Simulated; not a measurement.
# In2Se2 monolayer in a perpendicular field

What dipole does a perpendicular field induce in the In2Se2 monolayer, and does the gap follow? A positive field points along +c.

Main program and level: unnamed code; plane-wave DFT, PBEsol-D3(BJ), built-in PAW, in the first sound run; inputs show where later runs differ.

## Step 1: The starting structure

The cell holds 4 atoms: 2 Se and 2 In. Cell: a = 4.134 Å, b = 4.134 Å, c = 23.143 Å, α = 90.0°, β = 90.0°, γ = 120.0°. Vacuum lies along c.

## Step 2: Relaxing the slab

The starting cell is a guess, so the in-plane lattice and the atoms are relaxed first, with the slab cut off from its images along the normal. The program lengthens the vector along the normal by itself, so c and the volume that it reports differ from the typed ones.

Input file input.yaml:

```yaml
crystal:
  lattice:
    - [4.134, 0.0, 0.0]
    - [-2.067, 3.5801490192, 0.0]
    - [0.0, 0.0, 23.1429094641]
  atoms:
    - { symbol: Se, position: [0.3333333333, 0.6666666667, 0.3888880097] }
    - { symbol: In, position: [0.0, 0.0, 0.438642114] }
    - { symbol: In, position: [0.0, 0.0, 0.561357886] }
    - { symbol: Se, position: [0.3333333333, 0.6666666667, 0.6111119903] }
  periodic: [true, true, false]
kpoints:
  mp_grid: { grid: [12, 12, 1] }
hamiltonian:
  xc: pbesol
  dispersion: d3bj
scf:
  occupations: { method: fermi_dirac, width: 0.05 }
  convergence: { dr2_threshold: 1.0e-09 }
relax:
  f_tol: 0.004
  max_steps: 90
  cell: {}
output:
  write_potential: true
  write_density: true
  volumetric_format: npy
```

Started as:

```console
dft run input.yaml --threads 4 --pin off --max-ram 6144MiB --backend cpu --events-out ev --progress --plain --runs-dir out
```

Numbers of over 12 decimals in the logs are rounded to 6 here.

Log:

```text
Warning: crystal.periodic: the lattice vector that does not repeat stood 0.000° off the slab's normal, 23.143 Å along it as the deck builds it. The run solves the slab on a vector along the normal, 34.086 Å long, with every atom where it was (on the deck's vector they left 18.00 Å outside them, and the widest stretch free of ions among them is 2.84 Å). A fractional position that the run reports is one of the run's ce [...]
Warning: relax.cell: scf.convergence.dr2_threshold = 1e-9 eV is looser than the 1.74438096819e-10 eV advised for a relaxation that steers and ends on the stress (1e-10 eV for each atom of the cell: 4, times the square of relax.cell.stress_2d_tol = 0.05 N/m over 15.1 Å (the atoms' height at the walk's start and 5 Å past either face), 3.302e-2 GPa, over a crystal's default 0.05). What an SCF threshold leaves in a stress goes as its square root, and in the free energy as the threshold itself, and one threshold admits the most on a small cell: [figures from the program's tests cut] Set scf.convergence.dr2_threshold to 1.74438096819e-10 eV or tighter. [rest of the remark cut]
crystal.periodic: the lattice vector that does not repeat stood 0.000° off the slab's normal, 23.143 Å along it as the deck builds it. The run solves the slab on a vector along the normal, 34.086 Å long, with every atom where it was (on the deck's vector they left 18.00 Å outside them, and the widest stretch free of ions among them is 2.84 Å). A fractional position that the run reports is one of the run's cell, which [...]
Engine: dft, aarch64-unknown-linux-gnu
Pseudopotentials: kind: paw
Pseudopotential: Se, paw, valence charge 16, recommended cutoff 420 eV (normal), Se.paw
Pseudopotential: In, paw, valence charge 13, recommended cutoff 420 eV (normal), In.paw
Functional definition: PBEsol
  exchange = pbesol_x
  correlation = pbesol_c
Crystal: 4 atoms, lattice volume = 504.482 Å³
Basis set: ecut = 420 eV, 9749 PW (Γ), exchange–correlation on 60×60×480 points (8 copies of the dense FFT grid, shifted against one another)
Bands: 35, of which v1, the nominal top of the filled ones, is band 29 counted from 1 (28 counted from 0)
Symmetry: 12 space group operations
Space group: P-6m2 (ITA 187), of the structure as read, at distance tolerance 8.0e-5 Å
k-points: 19 of 144 (time reversal used)
Non-local potential: Se, projectors of the file, l = 0: 2, l = 1: 2, l = 2: 3, l = 3: 1
Non-local potential: In, projectors of the file, l = 0: 2, l = 1: 2, l = 2: 2, l = 3: 2
PAW form: soft (Blöchl's): semilocal exchange-correlation on the pseudo side does not see the compensation charge
PAW frozen core: Se, regenerated for the run's functional, and the local potential with it (the file was generated under x = pbe(κ = 0.804, μ = 0.219515), c = pbe(β = 0.066725))
PAW frozen core: In, regenerated for the run's functional, and the local potential with it (the file was generated under x = pbe(κ = 0.804, μ = 0.219515), c = pbe(β = 0.066725))
PAW one-centre angular grid: Se, 590 points (default); XC on 64 Gauss nodes
PAW one-centre angular grid: In, 590 points (default); XC on 64 Gauss nodes
Initial density: superposition of atomic densities (neutral atoms: chi_scale 0, normalization atom), corrected by the library's trained network
Initial wavefunctions: pseudopotential atomic-orbital guess
Functional: x = pbesol(κ = 0.804, μ = 0.123457), c = pbesol(β = 0.046)
SCF iter   1: F=—  HF=-21901.806018 eV  |F-HF|=—  |Δ(HF+E_count)|=         —  Δρ=2.22e-3  dr2=5.51e-2  ethr=1.77e-3  ⟨swp⟩=12.6  Hψ=3932  notcnv=0
preconditioner: auto → Resta (q_TF=auto, 1.902 Å⁻¹)  ε∞=1.6  [insulator: Δε(μ)=0.866 eV  Ē_g=13.724 eV  σ=0.050 eV  W_gap=1.00  n_scr=62 (ndim 8)  ℏωp=10.2 eV  f_vac=0.745  D(μ)=0.00/eV (n_scr^D=0)  ε∞_Penn≈1.6  vacuum switching on, ρ_ref=1.4e-2 e/Å³]
SCF iter   2: F=—  HF=-21901.798490 eV  |F-HF|=—  |Δ(HF+E_count)|=   7.53e-3  Δρ=9.48e-4  dr2=1.95e-2  ethr=9.50e-5  ⟨swp⟩=3.7  Hψ=1463  notcnv=0  defer=19
SCF iter   3: F=—  HF=-21901.795065 eV  |F-HF|=—  |Δ(HF+E_count)|=   3.43e-3  Δρ=4.22e-4  dr2=1.20e-3  ethr=3.36e-5  ⟨swp⟩=3.2  Hψ=1094  notcnv=0  defer=19
SCF iter   4: F=—  HF=-21901.795270 eV  |F-HF|=—  |Δ(HF+E_count)|=   2.05e-4  Δρ=1.55e-4  dr2=1.20e-4  ethr=2.07e-6  ⟨swp⟩=2.5  Hψ=1068  notcnv=0  defer=19
SCF iter   5: F=—  HF=-21901.795376 eV  |F-HF|=—  |Δ(HF+E_count)|=   1.05e-4  Δρ=3.64e-5  dr2=7.02e-6  ethr=2.07e-7  ⟨swp⟩=3.3  Hψ=1296  notcnv=0  defer=19
SCF iter   6: F=—  HF=-21901.795379 eV  |F-HF|=—  |Δ(HF+E_count)|=   3.15e-6  Δρ=8.86e-6  dr2=3.66e-7  ethr=1.21e-8  ⟨swp⟩=2.9  Hψ=1226  notcnv=0  defer=19
SCF iter   7: F=—  HF=-21901.795417 eV  |F-HF|=—  |Δ(HF+E_count)|=   3.86e-5  Δρ=2.24e-6  dr2=2.27e-8  ethr=6.31e-10  ⟨swp⟩=2.9  Hψ=1362  notcnv=0  defer=19
SCF iter   8: F=—  HF=-21901.795417 eV  |F-HF|=—  |Δ(HF+E_count)|=   1.55e-8  Δρ=6.10e-7  dr2=1.59e-9  ethr=3.92e-11  ⟨swp⟩=3.6  Hψ=1641  notcnv=0  defer=19
SCF iter   9: F=-21901.795417 eV  HF=-21901.795417 eV  |F-HF|=1.20e-10  |Δ(HF+E_count)|=   6.90e-9  Δρ=1.44e-7  dr2=1.68e-10  ethr=1.72e-12  ⟨swp⟩=10.4  Hψ=4370  notcnv=0
SCF 1 converged in 9 iterations: F = -21901.795417 eV  dr2 = 1.68e-10
  greatest PAW one-centre occupation: 1.000 electrons in one spin orbital (limit 2), on the Se atom at site 3 (counted from 0), in its partial waves of l = 2
relax step   1: F+E_penalty+E_count = -21901.79541746 eV  Δ(F+E_penalty+E_count) = +0.000e0 eV  max|allowed force component| = 5.838e-1 eV/Å  Δτ_max = 0.0000 Å  P = -2.065 N/m  Ω = 504.482 Å³  fix = [c, alpha, beta]  reactions: c -0.000 N/m  (9 SCF iters, accepted)
Crystal: 4 atoms, lattice volume = 472.061 Å³
Basis set: ecut = 420 eV, 9305 PW (Γ), exchange–correlation on 60×60×480 points (8 copies of the dense FFT grid, shifted against one another)
Initial density: handed on by an earlier stage of this run
Initial wavefunctions: those handed on with the density
iter 1 solved again at ethr=1.15e-4 eV; its pass at ethr=3.10e-3 eV (dr2=6.64e-2 eV) is discarded
SCF iter   1: F=—  HF=-21901.694818 eV  |F-HF|=—  |Δ(HF+E_count)|=         —  Δρ=4.10e-3  dr2=6.70e-2  ethr=1.15e-4  ⟨swp⟩=2.5  Hψ=4725  notcnv=0
preconditioner: auto → Resta (q_TF=auto, 1.924 Å⁻¹)  ε∞=1.6  [insulator: Δε(μ)=1.882 eV  Ē_g=13.856 eV  σ=0.050 eV  W_gap=1.00  n_scr=62 (ndim 8)  ℏωp=10.5 eV  f_vac=0.743  D(μ)=0.00/eV (n_scr^D=0)  ε∞_Penn≈1.6  vacuum switching on, ρ_ref=1.4e-2 e/Å³]
SCF iter   2: F=—  HF=-21901.677317 eV  |F-HF|=—  |Δ(HF+E_count)|=   1.75e-2  Δρ=2.21e-3  dr2=2.17e-2  ethr=1.15e-4  ⟨swp⟩=2.9  Hψ=917  notcnv=0
[...]
SCF iter   4: F=—  HF=-21901.901594 eV  |F-HF|=—  |Δ(HF+E_count)|=   1.13e-4  Δρ=1.54e-4  dr2=4.73e-4  ethr=1.88e-6  ⟨swp⟩=2.7  Hψ=1073  notcnv=0
SCF iter   5: F=—  HF=-21901.901525 eV  |F-HF|=—  |Δ(HF+E_count)|=   6.97e-5  Δρ=5.23e-5  dr2=2.86e-5  ethr=8.15e-7  ⟨swp⟩=2.4  Hψ=903  notcnv=0
SCF iter   6: F=—  HF=-21901.901522 eV  |F-HF|=—  |Δ(HF+E_count)|=   2.50e-6  Δρ=1.23e-5  dr2=8.73e-7  ethr=4.93e-8  ⟨swp⟩=3.2  Hψ=1300  notcnv=0
SCF iter   7: F=—  HF=-21901.901562 eV  |F-HF|=—  |Δ(HF+E_count)|=   3.93e-5  Δρ=3.39e-6  dr2=4.62e-8  ethr=1.50e-9  ⟨swp⟩=3.1  Hψ=1336  notcnv=0
SCF iter   8: F=—  HF=-21901.901562 eV  |F-HF|=—  |Δ(HF+E_count)|=   3.54e-8  Δρ=7.08e-7  dr2=2.35e-9  ethr=7.97e-11  ⟨swp⟩=3.0  Hψ=1368  notcnv=0
SCF iter   9: F=-21901.901562 eV  HF=-21901.901562 eV  |F-HF|=6.18e-10  |Δ(HF+E_count)|=  2.73e-10  Δρ=3.17e-7  dr2=5.27e-10  ethr=1.72e-12  ⟨swp⟩=10.7  Hψ=4665  notcnv=0
SCF 3 converged in 9 iterations: F = -21901.901562 eV  dr2 = 5.27e-10
relax step   3: F+E_penalty+E_count = -21901.90156156 eV  Δ(F+E_penalty+E_count) = -1.061e-1 eV  max|allowed force component| = 1.045e-1 eV/Å  Δτ_max = 0.0622 Å  P = -1.669 N/m  Ω = 484.499 Å³  energy of the carried Pulay correction = +8.304e-4 eV  fix = [c, alpha, beta]  reactions: c -0.000 N/m  (9 SCF iters, accepted)
[...]
relax step   4: F+E_penalty+E_count = -21901.93921798 eV  Δ(F+E_penalty+E_count) = -3.766e-2 eV  max|allowed force component| = 2.223e-1 eV/Å  Δτ_max = 0.0446 Å  P = -0.203 N/m  Ω = 460.157 Å³  energy of the carried Pulay correction = +1.923e-3 eV  fix = [c, alpha, beta]  reactions: c -0.000 N/m  (8 SCF iters, accepted)
[...]
relax step   5: F+E_penalty+E_count = -21901.94170499 eV  Δ(F+E_penalty+E_count) = -2.487e-3 eV  max|allowed force component| = 4.687e-2 eV/Å  Δτ_max = 0.0089 Å  P = -0.088 N/m  Ω = 461.407 Å³  energy of the carried Pulay correction = +1.864e-3 eV  fix = [c, alpha, beta]  reactions: c -0.000 N/m  (7 SCF iters, accepted)
[...]
relax step   6: F+E_penalty+E_count = -21901.94193060 eV  Δ(F+E_penalty+E_count) = -2.256e-4 eV  max|allowed force component| = 4.148e-3 eV/Å  Δτ_max = 0.0037 Å  P = +0.009 N/m  Ω = 460.614 Å³  energy of the carried Pulay correction = +1.901e-3 eV  fix = [c, alpha, beta]  reactions: c +0.000 N/m  (7 SCF iters, accepted)
[...]
relax step   7: F+E_penalty+E_count = -21901.94193019 eV  Δ(F+E_penalty+E_count) = +4.090e-7 eV  max|allowed force component| = 2.851e-3 eV/Å  Δτ_max = 0.0007 Å  P = -0.008 N/m  Ω = 460.629 Å³  energy of the carried Pulay correction = +1.901e-3 eV  fix = [c, alpha, beta]  reactions: c -0.000 N/m  (5 SCF iters, accepted)
Basis set: ecut = 420 eV, 9113 PW (Γ), exchange–correlation on 54×54×480 points (8 copies of the dense FFT grid, shifted against one another)
Initial wavefunctions: pseudopotential atomic-orbital guess (no wavefunctions were taken with the density)
iter 1 solved again at ethr=1.82e-7 eV; its pass at ethr=3.10e-3 eV (dr2=1.06e-4 eV) is discarded
SCF iter   1: F=—  HF=-21901.940181 eV  |F-HF|=—  |Δ(HF+E_count)|=         —  Δρ=5.67e-5  dr2=2.57e-6  ethr=1.82e-7  ⟨swp⟩=6.1  Hψ=6870  notcnv=0
preconditioner: auto → Resta (q_TF=auto, 1.932 Å⁻¹)  ε∞=1.6  [insulator: Δε(μ)=1.844 eV  Ē_g=13.909 eV  σ=0.050 eV  W_gap=1.00  n_scr=62 (ndim 8)  ℏωp=10.7 eV  f_vac=0.738  D(μ)=0.00/eV (n_scr^D=0)  ε∞_Penn≈1.6  vacuum switching on, ρ_ref=1.4e-2 e/Å³]
SCF iter   2: F=—  HF=-21901.940223 eV  |F-HF|=—  |Δ(HF+E_count)|=   4.16e-5  Δρ=2.67e-5  dr2=5.92e-7  ethr=4.43e-9  ⟨swp⟩=2.1  Hψ=1170  notcnv=0
SCF iter   3: F=—  HF=-21901.940223 eV  |F-HF|=—  |Δ(HF+E_count)|=   4.91e-7  Δρ=6.53e-6  dr2=3.08e-8  ethr=1.02e-9  ⟨swp⟩=2.3  Hψ=1064  notcnv=0
SCF iter   4: F=-21901.940223 eV  HF=-21901.940223 eV  |F-HF|=3.57e-10  |Δ(HF+E_count)|=   3.68e-8  Δρ=4.61e-7  dr2=7.56e-10  ethr=1.72e-12  ⟨swp⟩=14.9  Hψ=6298  notcnv=0
SCF 8 converged in 4 iterations: F = -21901.940223 eV  dr2 = 7.56e-10
relax step   8: F+E_penalty+E_count = -21901.94022310 eV  Δ(F+E_penalty+E_count) = +1.707e-3 eV  max|allowed force component| = 2.455e-3 eV/Å  Δτ_max = 0.0000 Å  P = -0.014 N/m  Ω = 460.629 Å³  fix = [c, alpha, beta]  reactions: c -0.000 N/m  stress off target by 1.35e-2 N/m on what of the cell is left free  SCF on the basis re-selected at this cell (its energy is not comparable with the rows above)  (4 SCF iters)
basis re-selected at this cell: Δ(F+E_penalty+E_count) = +1.707e-3 eV, ΔP = -0.006 N/m vs the last step (what re-selecting the basis moved, of the pressure what is left beyond the Pulay correction that the steps carried, after the strain that the cell walked since its last selection, with what the two solves' SCF thresholds leave and, on support functions, any second-order correction that the steps lacked; it is no measure of the basis error at this ecutwfc). The dense FFT grid was sized anew with the basis: this SCF ran on 27×27×240 points, the steps before it on 30×30×240, so part of this shift can come from that change (see relax.cell in the input reference). [rest of the remark cut]
SCF converged after 4 iterations
Free energy (F): -21901.940223 eV
Harris-Foulkes:  -21901.940223 eV  (|F-HF|=3.57e-10)
Internal energy: -21901.940223 eV  (E = F + TS)
E sigma→0 (E₀):  -21901.940223 eV
Fermi energy:    -5.055035 eV
--- Per-component energies (eV) ---
  E_band       = -1637.010568
  E_kinetic    = 724.230526
  E_local      = -141719.817162  (includes V_loc(G=0)·N_el)
  E_nonlocal   = -448.541193
  E_hartree    = 70186.491098
  E_xc         = -633.230941
  E_vxc        = -395.393968  (∫ρ·V_xc dr)
  E_paw        = -11904.108050  (= ΣΔE_a)
  E_vpaw       = -170.471728  (= ΣTr[D̂ρ^β])
  E_aug_tail   = -0.001147  (compensation charges beyond the density's cutoff)
  E_ewald      = 61891.381755
  E_disp       = -0.833816  (pairwise vdW)
  E_core_change = 2.488706  (= ΣΔE_core)
  E_smearing   = -0.000000  (= −TS)
  E_closure    = 0.000000  (closes the sum)
  Σ components = -21901.940223   (vs F -21901.940223, Δ=0.00e0)
--- Forces (eV/Å), atoms counted from 1 ---
  atom   1  Se    -0.00000000     0.00000000     0.00245511
  atom   2  In     0.00000000    -0.00000000    -0.00197611
  atom   3  In     0.00000000    -0.00000000     0.00197611
  atom   4  Se    -0.00000000     0.00000000    -0.00245511
  max |Σ_I F_I| component: 9.25e-18 eV/Å
--- 2D stress c σ (N/m, compression-positive) ---
       -0.013539       0.000000      -0.000000
        0.000000      -0.013539      -0.000000
       -0.000000      -0.000000      -0.000000
  P = ½ c Tr σ = -0.0135 N/m
--- Band table (eV; the first three rows and the last of 19) ---
  k-point 0: bands = [... 25 lower, -6.3713, -6.2931, -6.2931, -6.1420, -4.2161, -3.0409, -0.7727 (-0.7727°), -0.7727 (-0.7727°), ... 2 higher]
  k-point 1: bands = [... 25 lower, -6.7339, -6.4659, -6.3765, -6.0916, -3.8250, -2.6242, -1.2193 (-1.2193°), -0.7006 (-0.7006°), ... 2 higher]
  k-point 2: bands = [... 25 lower, -7.4402, -6.7056, -6.5894, -6.0603, -3.2593, -2.4077, -1.4266 (-1.4266°), -0.6241 (-0.6242°), ... 2 higher]
  k-point 18: bands = [... 25 lower, -8.8837, -7.8224, -7.3301, -7.1426, -3.5531, -2.7311, -1.9809, -1.0319, ... 2 higher]
  ° read free of the cell's end (the report's vacuum.weakly_bound_levels)
--- Relaxed structure (7 steps of the walk, 6 accepted, 1 SCFs on fresh bases) ---
  F+E_penalty+E_count = -21901.94022310 eV   max|allowed force component| = 2.455e-3 eV/Å   (the final SCF, on the basis selected at the relaxed cell)
  cell:  # Å, volume = 460.6291 Å³
    - [3.950240, 0, 0]
    - [-1.975120, 3.421009, 0]
    - [0, 0, 34.085819]
  atoms:
    - { symbol: Se, position: [0.333333, 0.666667, 0.260930] }
    - { symbol: In, position: [-3.6895381558051594e-17, -7.379076312256554e-17, 0.299093] }
    - { symbol: In, position: [-3.711948674598394e-17, -7.423897349843022e-17, 0.379867] }
    - { symbol: Se, position: [0.333333, 0.666667, 0.418030] }
```

The job ended after 55 s (4 threads of Arm Neoverse V2, shared host; peak memory 0.92 GiB; 3.6 min of CPU time).

Relaxation path:

```csv
step,energy less that of the first step (eV),largest force component (eV/Å),volume (Å³)
1,0.0000,0.5838,504.48
2,0.1219,2.5383,472.06
3,-0.1061,0.1045,484.50
4,-0.1438,0.2223,460.16
5,-0.1463,0.0469,461.41
6,-0.1465,0.0041,460.61
7,-0.1465,0.0029,460.63
8*,-0.1448,0.0025,460.63
```

Relaxation steps marked * repeat the geometry before them on a plane-wave basis chosen anew for their cell, so energy and pressure can jump there. Relaxation step 2 was tried and not accepted.

Forces are held to the 12 operations that the run works with; a distortion that breaks them can't arise in this run.

```csv
cell as run,before,after,change
a (Å),4.134,3.950,-4.4 %
b (Å),4.134,3.950,-4.4 %
```

The atoms that moved most (Å, along periodic axes as changes of fractional coordinates times the final cell, across vacuum about the mean position):

```csv
atom,dx,dy,dz,length
Se4,0.000,0.000,0.106,0.106
Se1,0.000,0.000,-0.106,0.106
In3,0.000,0.000,-0.043,0.043
In2,0.000,0.000,0.043,0.043
```

The relaxed structure:

```xyz
4
Lattice="3.9502 0.0000 0.0000 -1.9751 3.4210 0.0000 0.0000 0.0000 34.0858" Properties=species:S:1:pos:R:3
Se    0.0000    2.2807    8.8940
In    0.0000    0.0000   10.1948
In    0.0000    0.0000   12.9481
Se    0.0000    2.2807   14.2489
```

This step gave:

* gap on the k-mesh: 1.844 eV

The lattice constant a goes from 4.134 to 3.950 Å.

(Continued in part 2 of 3.)

[Logs are printed without paths, hosts, clocks, repeated set-up lines and the standing remarks that a program may print on its own settings, such as how far it seeks lower states.]

[Hosts, paths, dates, database ids (printed as entryN), source tags and the programs' standing remarks are cut or masked in the printed files.]

[Maps of the electrostatic potential energy from the program leave out the sawtooth potential of an applied field or a dipole correction, so their vacuum need not be flat; planar profiles and work functions include it.]
